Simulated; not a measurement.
# Mg3TlN (built on the sites of a database entry of Ca3TlN): vibrational entropy S against temperature, fitted and tested on a withheld row

System: Mg3TlN (built on the sites of a database entry of Ca3TlN), 3 Mg, 1 Tl and 1 N in the cell, space group Pm-3m. Cell as run: a = 4.303, b = 4.303, c = 4.303 Å, angles 90.0, 90.0, 90.0°, 5 atoms. From the study “Lattice dynamics of Mg3TlN (built on the sites of a database entry of Ca3TlN)”.

Method: DFT LDA, scalar-relativistic, plane waves, PAW. Settings shared by all rows: cutoff 420 eV, 8×8×8 k-mesh, 2×2×2 q-mesh, Methfessel-Paxton occupations, smearing width 0.15 eV. The program's warnings: eigensolver not converged. The q mesh stands for a supercell only 8.6 Å across, so branches between the solved wavevectors are rough. Spin-orbit coupling is left out, which can matter for the heavy elements here. A phonon run warned that its eigensolver left some bands unconverged in a pass. The starting cell was built on a prototype and not taken from a measurement, so the phase need not exist. These are harmonic frequencies at zero temperature: anharmonic shifts, linewidths and thermal expansion are left out.

Harmonic thermodynamic functions per atom, from the density of states. Interpolated from a 2×2×2 q mesh, rough between the solved points.

The table, with one value held back:

| temperature (K) | vibrational entropy S (J/mol-atom/K) |
| --- | --- |
| 0 | 0.00 |
| 50 | 2.83 |
| 100 | 8.58 |
| 200 | 19.55 |
| 300 | 27.99 |
| 400 | 34.51 |
| 500 | 39.76 |
| 600 | 44.14 |
| 700 | ? |
| 800 | 51.14 |
| 900 | 54.03 |
| 1000 | 56.62 |

What vibrational entropy S should the row at temperature = 700 K hold? Fit a suitable law to the other rows.

**Law.** At high temperature the harmonic entropy is S = 3R [ln(T/θ₀) + 1] + b/T², with kθ₀ the geometric mean of ħω, so S − 3R ln T is a straight line in 1/T² (3R = 24.943 J/(mol K), T in K). Only rows from 300 K up are used. In symbols, S − 3R ln T = c0 + c1 (10⁴/T²), with vibrational entropy S in J/mol-atom/K.

**Fit.** Least squares on 7 rows: the means are 0.0399084 for 10⁴/T² and -115.26 for S − 3R ln T; the sums about the means are Sxx = 0.00797109 and Sxy = 0.110336. So c1 = Sxy/Sxx = 13.8421 and c0 = -115.26 − c1 × 0.0399084 = -115.812.

```
temperature (K)    10⁴/T²  S − 3R ln T  computed     fit  computed − fit
            300   0.11111    -114.2817     27.99  27.998          -0.008
            400    0.0625    -114.9375     34.51  34.501           0.009
            500      0.04    -115.2535     39.76  39.755           0.005
            600  0.027778    -115.4212     44.14  44.134           0.006
            800  0.015625    -115.5969     51.14  51.141          -0.001
            900  0.012346    -115.6449     54.03  54.034          -0.004
           1000      0.01    -115.6829     56.62  56.629          -0.009
```

The intercept is 3R (1 − ln θ₀), so θ₀ = exp(1 − c0/3R) = 282 K, or 196 cm⁻¹.

**Prediction.** At temperature = 700 K, 10⁴/T² = 0.020408, the fit gives S − 3R ln T = -115.5295, so the law predicts 47.877 J/mol-atom/K. The computed value is 47.88 J/mol-atom/K, within one unit of its last digit of the prediction. The row lies between fitted rows, so this is an interpolation.

The run (DFPT phonons, LDA, Mg3TlN, 5 atoms, k-mesh 8×8×8, cutoff 420 eV, q-mesh 2×2×2) took 79 s on 8 threads of Arm Neoverse V2, shared host.

[Logs are printed without paths, hosts, clocks, repeated set-up lines and the standing remarks that a program may print on its own settings, such as how far it seeks lower states.]

[Hosts, paths, dates, database ids (printed as entryN), source tags and the programs' standing remarks are cut or masked in the printed files.]
